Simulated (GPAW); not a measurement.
# Screening of a field by 1T-NbSSe monolayer

How does 1T-NbSSe monolayer screen a perpendicular field?

Method: GPAW, PAW setups; layer in a repeated cell with vacuum, relaxation of atoms and in-plane cell, in the first sound run; inputs show where later runs differ, in GPAW 26.7.0.

Report form: the programs' logs are mostly left out.

## 1. The structure

The cell holds 3 atoms: 1 Se, 1 Nb and 1 S. Its edges and angles: a = 3.405 Å, b = 3.405 Å, c = 19.463 Å, α = 90.0°, β = 90.0°, γ = 120.0°. Vacuum lies along c.

## 2. Relaxation

The atoms are relaxed first, since the surface dipole, and with it the work function, follows the positions of the outer layers.

Contents of run.py:

```python
import json
import numpy as np
from ase import Atoms
from ase.filters import FrechetCellFilter
from ase.optimize import BFGS
from gpaw import GPAW, PW

slab = Atoms(
    ['Se', 'Nb', 'S'],
    positions=[
        [1.70250, 0.98294, 8.00000],
        [0.00000, 0.00000, 9.84492],
        [-0.00000, 1.96588, 11.46277]],
    cell=[[3.405, 0.0, 0.0], [-1.7025, 2.94882, 0.0], [0.0, 0.0, 19.4628]],
    pbc=[True, True, True])

slab.calc = GPAW(mode=PW(600), xc='PBE', kpts={'size': (9, 9, 1), 'gamma': True},
                 occupations={'name': 'fermi-dirac', 'width': 0.05}, nbands='160%',
                 convergence={'density': 1e-05}, maxiter=200,
                 symmetry={'tolerance': 1e-3}, txt='slab.txt')
result = {}
# The in-plane cell is free; stress needs a cell that repeats along all three vectors
path = []
opt = BFGS(FrechetCellFilter(slab, mask=[1, 1, 0, 0, 0, 1]), maxstep=0.2)
opt.attach(lambda: path.append((slab.get_potential_energy(), slab.positions.tolist(), slab.get_forces().tolist())))
result['relaxed'] = bool(opt.run(fmax=0.02, steps=45))
result['path'] = path
result['cell'] = slab.cell.tolist()
print('in-plane lattice', slab.cell.cellpar().round(4)[[0, 1, 5]])
energy = slab.get_potential_energy()
fermi = slab.calc.get_fermi_level()
v = slab.calc.get_electrostatic_potential().mean((0, 1)) - fermi
n = slab.calc.get_pseudo_density().mean((0, 1))
L = slab.cell[2, 2]
z = np.arange(len(v)) * L / len(v)
low, high = slab.positions[:, 2].min(), slab.positions[:, 2].max()
below, above = np.interp([low - 5.8, high + 5.8], z, v)
slopes = [np.interp(x, z, np.gradient(v, z)) for x in (low - 5.8, high + 5.8)]
eps = np.array([[slab.calc.get_eigenvalues(k, s) for k in range(len(slab.calc.get_ibz_k_points()))]
                for s in range(slab.calc.get_number_of_spins())]) - fermi
top, bottom = eps[eps < 0].max(), eps[eps > 0].min()
dipole = slab.get_dipole_moment()[2]
print(f'energy {energy:.4f} eV, Fermi level {fermi:.4f} eV, dipole {dipole:.5f} e A')
print(f'potential 5.8 A off the faces, from the Fermi level: lower {below:.4f} eV, upper {above:.4f} eV')
print(f'slope of the potential there: lower {slopes[0]:.5f}, upper {slopes[1]:.5f} eV/A')
print(f'nearest levels on the mesh: {top:.4f} and {bottom:.4f} eV')
print('magnetic moment', round(slab.get_magnetic_moment(), 3))
result.update(energy=energy, fermi=fermi, dipole=dipole, below=below, above=above, slopes=slopes, edges=[top, bottom],
              z=z.tolist(), v=v.tolist(), n=n.tolist(), positions=slab.positions.tolist(),
              forces=slab.get_forces(apply_constraint=False).tolist(), moments=slab.get_magnetic_moments().tolist())
json.dump(result, open('result.json', 'w'))
```

Launch:

```sh
$ OMP_NUM_THREADS=1 OPENBLAS_NUM_THREADS=1 python run.py
```

Run time: 3.2 min. Hardware: 1 thread of Arm Neoverse V2, shared host; peak memory 0.33 GiB.

This step gave:

* dipole along the normal: -0.03039 e·Å
* levels nearest the Fermi level on the mesh: -0.02949, 0.01565 eV from the Fermi level

Electrostatic potential energy of an electron (without an applied field's), less the Fermi level, planar mean against z:

z (Å), electrostatic potential energy of an electron (without an applied field's), less the Fermi level, planar mean (eV) and a bar from the least value:
```
        0        5.1 ##############################
        1        5.1 ##############################
        2        5.1 ##############################
        3        5.1 ##############################
        4        5.0 ##############################
        5        5.0 ##############################
        6        4.9 ##############################
        7        3.3 ###########################
        8      -17.0 ##
        9       -4.9 #################
       10      -18.3 
       11      -10.2 ##########
       12        0.1 #######################
       13        5.1 ##############################
       14        5.3 ##############################
       15        5.3 ##############################
       16        5.2 ##############################
       17        5.2 ##############################
       18        5.2 ##############################
       19        5.2 ##############################
```

The pseudo valence density, planar mean by z:

z (Å), pseudo valence density, planar mean (e/Å³) and a bar:
```
      4.5       0.00 
      5.0       0.00 
      5.5       0.00 
      6.0       0.00 
      6.5       0.02 #
      7.0       0.08 ##
      7.5       0.28 ########
      8.0       0.25 #######
      8.5       0.42 ############
      9.0       0.39 ###########
      9.5       0.78 ######################
     10.0       1.06 ##############################
     10.5       0.50 ##############
     11.0       0.45 #############
     11.5       0.36 ##########
     12.0       0.24 #######
     12.5       0.06 ##
     13.0       0.01 
     13.5       0.00 
     14.0       0.00 
     14.5       0.00
```

The relaxation lowered the energy of the cell by 0.173 eV (energies extrapolated to zero smearing; the optimiser's log prints free energies). The largest force left on a free atom is 0.0058 eV/Å.

## 3. The slab's potential

The work function is the vacuum plateau of the electrostatic potential less the Fermi level; a dipole layer lets the two faces have plateaus of their own.

This step: GPAW, PAW setups; slab in vacuum (GPAW 26.7.0).

The cell differs from the one that the last finished run ended in (c 19.463 → 19.203 Å).

Edit run.py of step 2 so:

```diff
@@ -3,4 +3,2 @@
 from ase import Atoms
-from ase.filters import FrechetCellFilter
-from ase.optimize import BFGS
 from gpaw import GPAW, PW
@@ -10,21 +8,14 @@
     positions=[
-        [1.70250, 0.98294, 8.00000],
-        [0.00000, 0.00000, 9.84492],
-        [-0.00000, 1.96588, 11.46277]],
-    cell=[[3.405, 0.0, 0.0], [-1.7025, 2.94882, 0.0], [0.0, 0.0, 19.4628]],
-    pbc=[True, True, True])
+        [1.71539, 0.99038, 8.00000],
+        [0.00000, -0.00000, 9.71232],
+        [0.00000, 1.98077, 11.20305]],
+    cell=[[3.43078, 0.0, 0.0], [-1.71539, 2.97115, 0.0], [0.0, 0.0, 19.203]],
+    pbc=[True, True, False])
 
-slab.calc = GPAW(mode=PW(600), xc='PBE', kpts={'size': (9, 9, 1), 'gamma': True},
+slab.calc = GPAW(mode=PW(400), xc='PBE', kpts={'size': (9, 9, 1), 'gamma': True},
                  occupations={'name': 'fermi-dirac', 'width': 0.05}, nbands='160%',
                  convergence={'density': 1e-05}, maxiter=200,
+                 poissonsolver={'dipolelayer': 'xy'},
                  symmetry={'tolerance': 1e-3}, txt='slab.txt')
 result = {}
-# The in-plane cell is free; stress needs a cell that repeats along all three vectors
-path = []
-opt = BFGS(FrechetCellFilter(slab, mask=[1, 1, 0, 0, 0, 1]), maxstep=0.2)
-opt.attach(lambda: path.append((slab.get_potential_energy(), slab.positions.tolist(), slab.get_forces().tolist())))
-result['relaxed'] = bool(opt.run(fmax=0.02, steps=45))
-result['path'] = path
-result['cell'] = slab.cell.tolist()
-print('in-plane lattice', slab.cell.cellpar().round(4)[[0, 1, 5]])
 energy = slab.get_potential_energy()
```

The job ended after 12 s (1 thread; peak memory 0.18 GiB).

This step gave:

* dipole along the normal: -0.02218 e·Å
* levels nearest the Fermi level on the mesh: -0.02993, 0.01564 eV from the Fermi level
* upper work function: 5.344 eV
* lower work function: 4.949 eV

The electrostatic potential energy of an electron (without an applied field's), less the Fermi level, planar mean by z:

```tsv
z (Å)	electrostatic potential energy of an electron (without an applied field's), less the Fermi level, planar mean (eV)
0.0	5.15
0.5	4.95
1.0	4.95
1.5	4.95
2.0	4.95
2.5	4.95
3.0	4.95
3.5	4.95
4.0	4.95
4.5	4.95
5.0	4.94
5.5	4.92
6.0	4.83
6.5	4.41
7.0	2.46
7.5	-5.47
8.0	-18.7
8.5	-7.62
9.0	-6.19
9.5	-17.3
10.0	-15.6
10.5	-6.56
11.0	-13.3
11.5	-8.99
12.0	1.82
12.5	4.64
13.0	5.20
13.5	5.32
14.0	5.34
14.5	5.34
15.0	5.34
15.5	5.34
16.0	5.34
16.5	5.34
17.0	5.34
17.5	5.34
18.0	5.34
18.5	5.34
19.0	5.26
```

The pseudo valence density, planar mean by z:

```tsv
z (Å)	pseudo valence density, planar mean (e/Å³)
4	1.5e-5
5	3.1e-4
6	0.00616
7	0.122
8	0.239
9	0.420
10	0.880
11	0.418
12	0.179
13	0.00817
14	3.4e-4
15	1.5e-5
```

The potential is flat to 4.0e-5 eV/Å where it is read, so the vacuum is wide enough.

## 4. In a field

A uniform field along the normal polarises the slab; the atoms stay fixed, so this is the electronic response alone.

Edit run.py of step 3 so:

```diff
@@ -4,2 +4,3 @@
 from gpaw import GPAW, PW
+from gpaw.external import ConstantElectricField
 
@@ -18,2 +19,3 @@
                  poissonsolver={'dipolelayer': 'xy'},
+                 external=ConstantElectricField(-0.2, [0, 0, 1]),
                  symmetry={'tolerance': 1e-3}, txt='slab.txt')
```

Wall time 35 s (1 thread); peak memory 0.25 GiB.

Numbers from this step:

```yaml
dipole_along_the_normal: -0.08143 e·Å
levels_nearest_the_fermi_level_on_the_mesh: -0.02862, 0.01585 eV from the Fermi level
potential_below_the_slab_the_applied_field_s_own_ramp_left_out: 4.412 eV from the Fermi level
potential_above_the_slab_the_applied_field_s_own_ramp_left_out: 5.858 eV from the Fermi level
```

Electrostatic potential energy of an electron (without an applied field's), less the Fermi level, planar mean against z:

```tsv
z (Å)	electrostatic potential energy of an electron (without an applied field's), less the Fermi level, planar mean (eV)
0	5.14
1	4.41
2	4.41
3	4.41
4	4.41
5	4.41
6	4.30
7	1.99
8	-19.0
9	-6.30
10	-15.6
11	-13.0
12	2.26
13	5.71
14	5.85
15	5.86
16	5.86
17	5.86
18	5.86
19	5.55
```

The dipole is now -0.0814 e Å, against -0.022 in the run without a field.

## 5. In a field

Edit run.py of step 4 so:

```diff
@@ -19,3 +19,3 @@
                  poissonsolver={'dipolelayer': 'xy'},
-                 external=ConstantElectricField(-0.2, [0, 0, 1]),
+                 external=ConstantElectricField(-0.1, [0, 0, 1]),
                  symmetry={'tolerance': 1e-3}, txt='slab.txt')
```

Wall time 35 s (1 thread); peak memory 0.26 GiB.

This step gave:

```yaml
dipole_along_the_normal: -0.05185 e·Å
levels_nearest_the_fermi_level_on_the_mesh: -0.02926, 0.01574 eV from the Fermi level
potential_below_the_slab_the_applied_field_s_own_ramp_left_out: 4.680 eV from the Fermi level
potential_above_the_slab_the_applied_field_s_own_ramp_left_out: 5.601 eV from the Fermi level
```

Table of electrostatic potential energy of an electron (without an applied field's), less the Fermi level, planar mean by z:

```tsv
z (Å)	electrostatic potential energy of an electron (without an applied field's), less the Fermi level, planar mean (eV)
0	5.14
1	4.68
2	4.68
3	4.68
4	4.68
5	4.67
6	4.56
7	2.22
8	-18.9
9	-6.24
10	-15.6
11	-13.1
12	2.04
13	5.45
14	5.59
15	5.60
16	5.60
17	5.60
18	5.60
19	5.40
```

The dipole is now -0.0518 e Å, against -0.022 in the run without a field.

## 6. In a field

Edit run.py of step 5 so:

```diff
@@ -19,3 +19,3 @@
                  poissonsolver={'dipolelayer': 'xy'},
-                 external=ConstantElectricField(-0.1, [0, 0, 1]),
+                 external=ConstantElectricField(-0.05, [0, 0, 1]),
                  symmetry={'tolerance': 1e-3}, txt='slab.txt')
```

Run time: 35 s. Hardware: 1 thread; peak memory 0.25 GiB.

## 7. Field on

Edit run.py of step 6 so:

```diff
@@ -19,3 +19,3 @@
                  poissonsolver={'dipolelayer': 'xy'},
-                 external=ConstantElectricField(-0.05, [0, 0, 1]),
+                 external=ConstantElectricField(0.05, [0, 0, 1]),
                  symmetry={'tolerance': 1e-3}, txt='slab.txt')
```

The job ended after 35 s (1 thread; peak memory 0.25 GiB).

Electrostatic potential energy of an electron (without an applied field's), less the Fermi level, planar mean against z:

```tsv
z (Å)	electrostatic potential energy of an electron (without an applied field's), less the Fermi level, planar mean (eV)
0	5.15
1	5.08
2	5.08
3	5.08
4	5.08
5	5.08
6	4.96
7	2.57
8	-18.6
9	-6.16
10	-15.6
11	-13.3
12	1.71
13	5.08
14	5.21
15	5.22
16	5.22
17	5.22
18	5.22
19	5.19
```

## 8. Field on

Edit run.py of step 7 so:

```diff
@@ -19,3 +19,3 @@
                  poissonsolver={'dipolelayer': 'xy'},
-                 external=ConstantElectricField(0.05, [0, 0, 1]),
+                 external=ConstantElectricField(0.1, [0, 0, 1]),
                  symmetry={'tolerance': 1e-3}, txt='slab.txt')
```

Run time: 35 s. Hardware: 1 thread; peak memory 0.26 GiB.

The dipole is now 0.00734 e Å, against -0.022 in the run without a field.

## 9. In a field

Edit run.py of step 8 so:

```diff
@@ -19,3 +19,3 @@
                  poissonsolver={'dipolelayer': 'xy'},
-                 external=ConstantElectricField(0.1, [0, 0, 1]),
+                 external=ConstantElectricField(0.2, [0, 0, 1]),
                  symmetry={'tolerance': 1e-3}, txt='slab.txt')
```

Elapsed: 35 s, on 1 thread; peak memory 0.25 GiB.

Electrostatic potential energy of an electron (without an applied field's), less the Fermi level, planar mean against z:

z (Å), electrostatic potential energy of an electron (without an applied field's), less the Fermi level, planar mean (eV) and a bar from the least value:
```
      0.0        5.2 ##############################
      0.5        5.5 ##############################
      1.0        5.5 ##############################
      1.5        5.5 ##############################
      2.0        5.5 ##############################
      2.5        5.5 ##############################
      3.0        5.5 ##############################
      3.5        5.5 ##############################
      4.0        5.5 ##############################
      4.5        5.5 ##############################
      5.0        5.5 ##############################
      5.5        5.5 ##############################
      6.0        5.4 ##############################
      6.5        4.9 #############################
      7.0        2.9 ###########################
      7.5       -5.1 #################
      8.0      -18.4 
      8.5       -7.4 ##############
      9.0       -6.1 ###############
      9.5      -17.3 #
     10.0      -15.7 ###
     10.5       -6.7 ###############
     11.0      -13.5 ######
     11.5       -9.3 ###########
     12.0        1.4 #########################
     12.5        4.2 ############################
     13.0        4.7 #############################
     13.5        4.8 #############################
     14.0        4.8 #############################
     14.5        4.8 #############################
     15.0        4.8 #############################
     15.5        4.8 #############################
     16.0        4.8 #############################
     16.5        4.8 #############################
     17.0        4.8 #############################
     17.5        4.8 #############################
     18.0        4.8 #############################
     18.5        4.8 #############################
     19.0        5.0 #############################
```

The dipole is now 0.0370 e Å, against -0.022 in the run without a field.

## 10. In a field

Edit run.py of step 9 so:

```diff
@@ -19,3 +19,3 @@
                  poissonsolver={'dipolelayer': 'xy'},
-                 external=ConstantElectricField(0.2, [0, 0, 1]),
+                 external=ConstantElectricField(0.3, [0, 0, 1]),
                  symmetry={'tolerance': 1e-3}, txt='slab.txt')
```

Wall time 37 s (1 thread); peak memory 0.25 GiB.

The dipole is now 0.0666 e Å, against -0.022 in the run without a field.

## 11. The series

The members are put on one axis.

This step: induced dipole against applied field (GPAW 26.7.0).

Table of dipole along the normal by field:

```tsv
field (V/Å)	dipole along the normal (e·Å)
-0.200	-0.0814
-0.100	-0.0518
-0.050	-0.0371
0.000	-0.0222
0.050	-0.00746
0.100	0.00734
0.200	0.0370
0.300	0.0666
```

## 12. A changed run

One more run, with changed settings.

This step: GPAW, PAW setups; slab in vacuum (GPAW 26.7.0).

Edit run.py of step 10 so:

```diff
@@ -4,3 +4,2 @@
 from gpaw import GPAW, PW
-from gpaw.external import ConstantElectricField
 
@@ -17,5 +16,4 @@
                  occupations={'name': 'fermi-dirac', 'width': 0.05}, nbands='160%',
-                 convergence={'density': 1e-05}, maxiter=200,
+                 convergence={'density': 1e-05}, maxiter=100,
                  poissonsolver={'dipolelayer': 'xy'},
-                 external=ConstantElectricField(0.3, [0, 0, 1]),
                  symmetry={'tolerance': 1e-3}, txt='slab.txt')
@@ -29,4 +27,4 @@
 low, high = slab.positions[:, 2].min(), slab.positions[:, 2].max()
-below, above = np.interp([low - 5.8, high + 5.8], z, v)
-slopes = [np.interp(x, z, np.gradient(v, z)) for x in (low - 5.8, high + 5.8)]
+below, above = np.interp([low - 1.0, high + 1.0], z, v)
+slopes = [np.interp(x, z, np.gradient(v, z)) for x in (low - 1.0, high + 1.0)]
 eps = np.array([[slab.calc.get_eigenvalues(k, s) for k in range(len(slab.calc.get_ibz_k_points()))]
@@ -36,3 +34,3 @@
 print(f'energy {energy:.4f} eV, Fermi level {fermi:.4f} eV, dipole {dipole:.5f} e A')
-print(f'potential 5.8 A off the faces, from the Fermi level: lower {below:.4f} eV, upper {above:.4f} eV')
+print(f'potential 1.0 A off the faces, from the Fermi level: lower {below:.4f} eV, upper {above:.4f} eV')
 print(f'slope of the potential there: lower {slopes[0]:.5f}, upper {slopes[1]:.5f} eV/A')
```

Wall time 12 s (1 thread); peak memory 0.18 GiB.

The run finished. A setting was moved off its sound value on purpose, so it serves as a test and not as the result.

The fault put into the input: the potential probed 1 A off the face (probe = 1.0).

## 13. Results

| Quantity | Value |
| --- | --- |
| work function, upper and lower face | 5.344 and 4.949 eV |
| dipole along the normal | -0.0222 e Å |
| induced dipole per field | 0.296 e Å per V/Å |
| out-of-plane polarisability per area, α/(ε0 A) | 5.26 Å |

What this shows: The field induces 0.296 e Å per V/Å, a polarisable thickness α/(ε0 A) of 5.26 Å beside 3.20 Å between the outermost nuclei. A perfect conductor would give the distance between its two image planes; a dielectric of thickness t gives t(1 - 1/ε). The two faces differ by 0.40 eV, the step that the slab's dipole makes (e p/(ε0 A) gives 0.39 eV), so the dipole layer is needed. The induced dipole is linear in the field over this range. The relaxation of atoms and cell ran in a fully periodic cell without the dipole layer, so the atoms of this polar layer felt a small spurious field. The cell holds an odd number of electrons, so without spin polarisation it must come out metallic and without a moment, whatever its true state. The layer's cell and atoms come from the relaxation; spin-orbit coupling and temperature are left out.

[Logs are printed without paths, hosts, clocks, repeated set-up lines and the standing remarks that a program may print on its own settings, such as how far it seeks lower states.]

[Hosts, paths, dates, database ids (printed as entryN), source tags and the programs' standing remarks are cut or masked in the printed files.]
